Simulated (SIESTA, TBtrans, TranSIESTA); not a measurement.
# Green-function transport: 7 atomic layers of Ge(001), Ge-terminated, between Pd(100) leads (relaxed at zero bias, lead layers held), part 2 of 4

Which level of theory is enough for the transmission of 7 atomic layers of Ge(001), Ge-terminated, between Pd(100) leads (relaxed at zero bias, lead layers held)? The current runs along the third cell vector; the first and last atoms are layers of the leads.

SIESTA 5.4.2, TranSIESTA 5.4.2 and TBtrans 5.4.2; PBE, numerical atomic orbitals (DZP), PseudoDojo norm-conserving files converted to PSML; other levels are named step by step (the session's first sound run).

So far. Step 2 (Relaxing the channel): The path lists 6 of the run's 7 geometries; the energy of the last one is missing from the table. From the first geometry to the last the energy changes by -0.523 eV. Step 3 (The electrode): SIESTA lists orbital radii in bohr. The longest on the lead's atoms, 7.50 bohr, is 3.97 Å, so two such orbitals overlap up to 7.94 Å; the nearest atoms of layers two apart are 10.05 Å apart. The projectors of the pseudopotentials let the Hamiltonian reach a little farther than the overlap.

In doubt: a PseudoDojo file used here is known to give poor structures and forces, which bears on pressures, cells, forces and phonons.

## Step 4: Self-consistent junction, 0 V

This step: PBE, numerical atomic orbitals (DZP), PseudoDojo norm-conserving files converted to PSML; open system by non-equilibrium Green functions (TranSIESTA 5.4.2).

System of this step: 7 atomic layers of Ge(001), Ge-terminated, between Pd(100) leads as built, then relaxed. The cell holds 33 atoms: 26 Pd and 7 Ge. Cell: a = 3.940 Å, b = 3.940 Å, c = 36.138 Å, α = 90.0°, β = 90.0°, γ = 90.0°. Regions: left electrode layer, 8 atoms (8 Pd); scattering region, 17 atoms (10 Pd and 7 Ge); right electrode layer, 8 atoms (8 Pd). The structure's axis is c.

Now the junction itself. A periodic cycle gives a start, then the density is found from Green functions with open boundaries, summed on a complex contour that starts below the deepest valence shell.

Input file DEV.fdf:

```
SystemLabel DEV
NumberOfAtoms 33
NumberOfSpecies 2
%block ChemicalSpeciesLabel
  1 46 Pd
  2 32 Ge
%endblock ChemicalSpeciesLabel
LatticeConstant 1.0 Ang
%block LatticeVectors
  3.940000 0.000000 0.000000
  0.000000 3.940000 0.000000
  0.000000 0.000000 36.138240
%endblock LatticeVectors
AtomicCoordinatesFormat Ang
%block AtomicCoordinatesAndAtomicSpecies
  0.000000 0.000000 0.985000 1
  1.970000 1.970000 0.985000 1
  1.970000 0.000000 2.955000 1
  0.000000 1.970000 2.955000 1
  0.000000 0.000000 4.925000 1
  1.970000 1.970000 4.925000 1
  1.970000 0.000000 6.895000 1
  0.000000 1.970000 6.895000 1
  0.000000 0.000000 8.880660 1
  1.970000 1.970000 8.859904 1
  1.970000 -0.000000 10.828284 1
  -0.000000 1.970000 10.903371 1
  -0.000000 0.000000 12.443125 2
  1.970000 -0.000000 14.099846 2
  1.970000 1.970000 15.586239 2
  -0.000000 1.970000 17.084422 2
  0.000000 -0.000000 18.582523 2
  1.970000 0.000000 20.068203 2
  1.970000 1.970000 21.726655 2
  1.970000 -0.000000 23.341700 1
  -0.000000 1.970000 23.265806 1
  0.000000 -0.000000 25.312328 1
  1.970000 1.970000 25.288902 1
  1.970000 0.000000 27.265245 1
  -0.000000 1.970000 27.280284 1
  0.000000 0.000000 29.243240 1
  1.970000 1.970000 29.243240 1
  1.970000 0.000000 31.213240 1
  0.000000 1.970000 31.213240 1
  0.000000 0.000000 33.183240 1
  1.970000 1.970000 33.183240 1
  1.970000 0.000000 35.153240 1
  0.000000 1.970000 35.153240 1
%endblock AtomicCoordinatesAndAtomicSpecies
XC.Functional GGA
XC.Authors PBE
PAO.BasisSize DZP
PAO.EnergyShift 0.01 Ry
PAO.SplitNorm 0.15
Mesh.Cutoff 300 Ry
ElectronicTemperature 300 K
Spin non-polarized
MaxSCFIterations 200
SCF.MustConverge true
SCF.DM.Tolerance 0.002
SCF.H.Tolerance 0.03 eV
TS.SCF.DM.Tolerance 0.0001
TS.SCF.H.Tolerance 2.205e-04 Ry
SCF.Mixer.Method Pulay
SCF.Mixer.Weight 0.05
SCF.Mixer.History 10
WriteMullikenPop 1
%block kgrid.MonkhorstPack
  8 0 0 0.0
  0 8 0 0.0
  0 0 2 0.0
%endblock kgrid.MonkhorstPack
%block TS.Elecs
  Left
  Right
%endblock TS.Elecs
%block TS.Elec.Left
  HS ELEC.TSHS
  DM-init bulk
  chemical-potential Left
  semi-inf-direction -A3
  electrode-position 1
  bulk true
  Eta 0.0001 eV
  Out-of-core true
  tbt.Out-of-core false
%endblock TS.Elec.Left
%block TS.Elec.Right
  HS ELEC.TSHS
  DM-init bulk
  chemical-potential Right
  semi-inf-direction +A3
  electrode-position end -1
  bulk true
  Eta 0.0001 eV
  Out-of-core true
  tbt.Out-of-core false
%endblock TS.Elec.Right
%block TS.ChemPots
  Left
  Right
%endblock TS.ChemPots
%block TS.ChemPot.Left
  mu V/2
  contour.eq
    begin
      C-Left
      T-Left
    end
%endblock TS.ChemPot.Left
%block TS.Contour.C-Left
  part circle
  from -110.0 eV + V/2 to -10 kT + V/2
  points 40
  method g-legendre
%endblock TS.Contour.C-Left
%block TS.Contour.T-Left
  part tail
  from prev to inf
  points 10
  method g-fermi
%endblock TS.Contour.T-Left
%block TS.ChemPot.Right
  mu -V/2
  contour.eq
    begin
      C-Right
      T-Right
    end
%endblock TS.ChemPot.Right
%block TS.Contour.C-Right
  part circle
  from -110.0 eV - V/2 to -10 kT - V/2
  points 40
  method g-legendre
%endblock TS.Contour.C-Right
%block TS.Contour.T-Right
  part tail
  from prev to inf
  points 10
  method g-fermi
%endblock TS.Contour.T-Right
TS.Elecs.Neglect.Principal true
TS.Contours.Eq.Pole 2.5 eV
%block TS.Contours.nEq
  neq
%endblock TS.Contours.nEq
%block TS.Contour.nEq.neq
  part line
  from -|V|/2 - 5 kT to |V|/2 + 5 kT
  delta 0.02 eV
  method mid-rule
%endblock TS.Contour.nEq.neq
Diag.ParallelOverK true
SaveElectrostaticPotential true
DM.UseSaveDM true
SolutionMethod transiesta
TS.Voltage 0 eV
TS.SCF.dQ.Converge false
TS.Contours.nEq.Eta 0.005 eV
```

Command:

```sh
OMP_NUM_THREADS=1 mpirun -n 4 siesta DEV.fdf > dzp.scf0.out
```

The log of the run:

```text
[set-up: chosen lines alone; mixer, timer, moment and ruler lines and repeats of a warning are left out throughout]
                           *  WELCOME TO SIESTA  *
reinit: Reading from file DEV.fdf
reinit: System Label: DEV
Semicore shell(s) with  8 electrons included in the valence for Pd
Semicore shell(s) with 10 electrons included in the valence for Ge
# WARNING: This information might be incomplete!
siesta: System type = bulk
initatomlists: Number of atoms, orbitals, and projectors:     33   620   594
redata: Spin configuration                          = none
redata: Mesh Cutoff                                 =   300.0000 Ry
redata: Max. number of SCF Iter                     =      200
Total number of electrons:   566.000000
siesta: k-grid: Number of k-points = 77
Electrode: Left has very few k-points in the semi-infinite direction, at least 20 is recommended.
ts: Voltage                                         =    0.0000 Volts
ts: Electronic temperature                          =  300.000000 K
ts: Solution method                                 =    BTD
ts:           >> Electrodes <<
ts: >> Left
ts:   Semi-infinite direction for electrode         = negative wrt. E3
ts:   Chemical shift                                =    0.000000 eV
ts:   Electronic temperature                        =  300.000000 K
ts:   Bulk H, S in electrode region                 =    T
ts: >> Right
ts:   Semi-infinite direction for electrode         = positive wrt. E3
ts:   Chemical shift                                =    0.000000 eV
ts:   Electronic temperature                        =  300.000000 K
ts:   Bulk H, S in electrode region                 =    T
ts:            >> Residual contour <<
ts:    Number of poles                              =   16
ts:          >> Equilibrium contour <<
 Left principal cell is perfect!
 Right principal cell is perfect!
Attempting to read DM, EDM from TSDE file... Failed...
Attempting to read DM from file... Failed...
transiesta: Initialization run using siesta
InitMesh: MESH = 48 x 48 x 384 = 884736
InitMesh: Mesh cutoff (required, used) =   300.000   312.055 Ry
[...]
iscf     Eharris(eV)        E_KS(eV)     FreeEng(eV)     dDmax    Ef(eV) dHmax(eV)
   scf:    1  -112342.108573  -112708.250111  -112708.371313  0.966310 -4.781706141.990391
   scf:    2   -76504.790821  -101408.939853  -101409.015814  0.888601 -6.123270**********
   scf:    3  -111309.867347  -112638.576262  -112638.680065  0.814489 -4.455267111.551278
   scf:    4  -112832.803963  -112814.832359  -112814.954412  0.169854 -4.926605 53.910611
   scf:    5  -112679.849994  -112782.545887  -112782.665166  0.060670 -4.936197 80.247405
   scf:    6  -112839.573897  -112834.676474  -112834.794479  0.056146 -5.012715 12.016345
   scf:    7  -112824.810913  -112831.552643  -112831.674990  0.035175 -5.109138 29.497035
   scf:    8  -112820.312059  -112826.798434  -112826.923310  0.028658 -5.213610 39.548307
   scf:    9  -112841.931410  -112837.772662  -112837.898224  0.063738 -5.564110  9.500551
   scf:   10  -112838.537450  -112838.287988  -112838.413918  0.021196 -5.676071  4.476558
   scf:   11  -112836.903036  -112838.032145  -112838.156806  0.009275 -5.689847  6.558522
   scf:   12  -112838.497915  -112838.395833  -112838.521791  0.008316 -5.697254  1.859194
   scf:   13  -112838.414780  -112838.409397  -112838.535610  0.002395 -5.699895  1.074126
   scf:   14  -112838.423934  -112838.420497  -112838.547305  0.008486 -5.707809  0.447179
   scf:   15  -112838.432173  -112838.427868  -112838.555455  0.011072 -5.700858  0.371034
   scf:   16  -112838.432301  -112838.430535  -112838.558417  0.003731 -5.690836  0.210756
   scf:   17  -112838.429240  -112838.430680  -112838.558877  0.003375 -5.683922  0.330918
   scf:   18  -112838.430960  -112838.431002  -112838.559288  0.001363 -5.686674  0.195175
   scf:   19  -112838.431054  -112838.431155  -112838.559546  0.001124 -5.687520  0.134992
   scf:   20  -112838.431105  -112838.431164  -112838.559636  0.000675 -5.690804  0.067278
   scf:   21  -112838.431091  -112838.431155  -112838.559683  0.000570 -5.690347  0.060107
   scf:   22  -112838.431310  -112838.431241  -112838.559774  0.000554 -5.690150  0.028227
SCF Convergence by DM+H criterion
max |DM_out - DM_in|         :     0.0005536442
max |H_out - H_in|      (eV) :     0.0282265246
SCF cycle converged after 22 iterations
[...]
*  WELCOME TO TRANSIESTA  *
[...]
transiesta: Initializing bulk DM in electrodes.
[...]
transiesta: Charge distribution, target =    566.00000
Total charge                  [Q]  :    565.98212
Device                        [D]  :    276.85101
Left                          [E1] :   142.80365
Left                 / device [C1] :     1.13012
Right                         [E2] :   142.80365
Right                / device [C2] :     1.19733
Other                         [O]  :      1.19635
Excess charge                [dQ]  : -1.78839E-02
ts-q:         D        E1        C1        E2        C2         dQ
ts-q:  1007.106   142.804 -1462.222   142.804     0.404 -0.734E+03
[...]
iscf     Eharris(eV)        E_KS(eV)     FreeEng(eV)     dDmax    Ef(eV) dHmax(eV)
[... further lines left out ...]
ts-q:     0.043   142.804    -0.065   142.804    -0.052 -0.279E+03
ts-scf:   13    87117.768990    87118.487818    87118.487818  0.012414 -5.690150177.388182
ts-q:     0.042   142.804    -0.063   142.804    -0.051 -0.279E+03
ts-scf:   14    87118.035080    87119.755549    87119.755549  0.030970 -5.690150  4.668744
ts-q:     0.042   142.804    -0.063   142.804    -0.051 -0.279E+03
ts-scf:   15    87119.682216    87119.782538    87119.782538  0.002036 -5.690150  0.080349
ts-q:     0.042   142.804    -0.063   142.804    -0.051 -0.279E+03
ts-scf:   16    87119.782722    87119.782570    87119.782570  0.000023 -5.690150  0.005108
ts-q:     0.042   142.804    -0.063   142.804    -0.051 -0.279E+03
ts-scf:   17    87119.782590    87119.782566    87119.782566  0.000000 -5.690150  0.005006
ts-q:     0.042   142.804    -0.063   142.804    -0.051 -0.279E+03
ts-scf:   18    87119.782586    87119.782562    87119.782562  0.000001 -5.690150  0.004756
ts-q:     0.042   142.804    -0.063   142.804    -0.051 -0.279E+03
ts-scf:   19    87119.782581    87119.782559    87119.782559  0.000001 -5.690150  0.004518
ts-q:     0.042   142.804    -0.063   142.804    -0.051 -0.279E+03
ts-scf:   20    87119.782577    87119.782555    87119.782555  0.000001 -5.690150  0.004292
ts-q:     0.042   142.804    -0.063   142.804    -0.051 -0.279E+03
ts-scf:   21    87119.782573    87119.782552    87119.782552  0.000000 -5.690150  0.004077
ts-q:     0.042   142.804    -0.063   142.804    -0.051 -0.279E+03
ts-scf:   22    87119.782569    87119.782549    87119.782549  0.000000 -5.690150  0.003873
ts-q:     0.042   142.804    -0.063   142.804    -0.051 -0.279E+03
ts-scf:   23    87119.782565    87119.782546    87119.782546  0.000000 -5.690150  0.003676
ts-q:     0.042   142.804    -0.063   142.804    -0.051 -0.279E+03
ts-scf:   24    87119.782843    87119.782493    87119.782493  0.000008 -5.690150  0.000038
SCF Convergence by DM+H criterion
max |DM_out - DM_in|         :     0.0000083239
max |H_out - H_in|      (eV) :     0.0000376476
     Q(TS) - Q(dev)          :  -279.2691493524
SCF cycle converged after 24 iterations
[...]
siesta: E_KS(eV) =           107406.2819
[...]
transiesta: Charge distribution, target =    566.00000
Total charge                  [Q]  :    286.73085
Device                        [D]  :      0.04182
Left                          [E1] :   142.80365
Left                 / device [C1] :    -0.06337
Right                         [E2] :   142.80365
Right                / device [C2] :    -0.05124
Other                         [O]  :      1.19635
Excess charge                [dQ]  : -2.79269E+02
[...]
siesta: Final energy (eV):
siesta:  Band Struct. = -273217.545287
siesta:       Kinetic =   19740.680375
siesta:       Hartree =-1199858.088183
siesta:         Edftu =       0.000000
siesta:       Eso     =       0.000000
siesta:    Ext. field =       0.000000
siesta:         Exch. =  -12247.592687
siesta:         Corr. =    -661.588127
siesta:     Bulk bias =       0.000000
siesta:   Exch.-corr. =  -12909.180814
siesta:  Ion-electron = 1288018.102803
siesta:       Ion-ion =   12414.767751
siesta:       Ekinion =       0.000000
siesta: D3 dispersion =       0.000000
siesta:         Total =  107406.281931
ts:         E-dN  =       0.000000
ts:     Band Stru =     148.055905
ts:       Kinetic =       1.028237
ts:      Ion-elec = 1287471.255504
ts:         Total =   87119.782493
siesta:         Fermi =      -5.690150
[...]
WARNING: BASIS_ENTHALPY and BASIS_HARRIS_ENTHALPY files are deprecated. They will be removed in future releases.
[...]
Job completed
Job completed
```

Run time: 20 min. Hardware: 4 MPI ranks of Arm Neoverse V1, shared host; peak memory 1.6 GiB.

The run finished; it serves as a test, and its numbers are not taken as the result.

The cycle met its tolerances with 279 electrons missing, so this case is not a sound solution and its transmission is not used. The charge balance is the check that shows it.

## Step 5: The junction at zero bias, case periodic cell

This step: PBE, numerical atomic orbitals (DZP), PseudoDojo norm-conserving files converted to PSML; periodic run of the junction (SIESTA 5.4.2).

Changed here: periodic cell. A periodic run needs no contour and no self-energies in its cycle; at zero bias it agrees with the open one where the leads screen well.

Edit DEV.fdf of step 4 so:

```diff
@@ -59,6 +59,4 @@
 SCF.MustConverge true
-SCF.DM.Tolerance 0.002
-SCF.H.Tolerance 0.03 eV
-TS.SCF.DM.Tolerance 0.0001
-TS.SCF.H.Tolerance 2.205e-04 Ry
+SCF.DM.Tolerance 0.0001
+SCF.H.Tolerance 0.001 eV
 SCF.Mixer.Method Pulay
@@ -156,5 +154,3 @@
 DM.UseSaveDM true
-SolutionMethod transiesta
-TS.Voltage 0 eV
-TS.SCF.dQ.Converge false
-TS.Contours.nEq.Eta 0.005 eV
+SolutionMethod diagon
+TS.HS.Save true
```

Command:

```sh
OMP_NUM_THREADS=1 mpirun -n 4 siesta DEV.fdf > periodic.scf0.out
```

The log of the run:

```text
[...]
initatomlists: Number of atoms, orbitals, and projectors:     33   620   594
siesta: k-grid: Number of k-points = 77
Attempting to read DM from file... Failed...
InitMesh: MESH = 48 x 48 x 384 = 884736
[...]
iscf     Eharris(eV)        E_KS(eV)     FreeEng(eV)     dDmax    Ef(eV) dHmax(eV)
[...]
scf:   28  -112838.431128  -112838.431138  -112838.559887  0.000038 -5.060373  0.002876
   scf:   29  -112838.431121  -112838.431130  -112838.559887  0.000030 -5.060339  0.001574
   scf:   30  -112838.431122  -112838.431126  -112838.559888  0.000035 -5.060323  0.001323
   scf:   31  -112838.431116  -112838.431121  -112838.559888  0.000044 -5.060317  0.000899
[...]
SCF Convergence by DM+H criterion
max |DM_out - DM_in|         :     0.0000436324
max |H_out - H_in|      (eV) :     0.0008993547
SCF cycle converged after 31 iterations
siesta:         Total = -112838.431121
siesta:         Fermi =      -5.060317
Job completed
```

Elapsed: 12 min, on 4 MPI ranks; peak memory 1.6 GiB.

Counted from each run's Fermi level, the end layer's on-site energies lie 0.011 eV from those of the bulk electrode, a small step on average.

(Continued in part 3 of 4.)

[Logs are printed without paths, hosts, clocks, repeated set-up lines and the standing remarks that a program may print on its own settings, such as how far it seeks lower states.]

[Hosts, paths, dates, database ids (printed as entryN), source tags and the programs' standing remarks are cut or masked in the printed files.]

[The hand estimate by Mott's formula is printed only where it lies within 25 % of the full integral.]
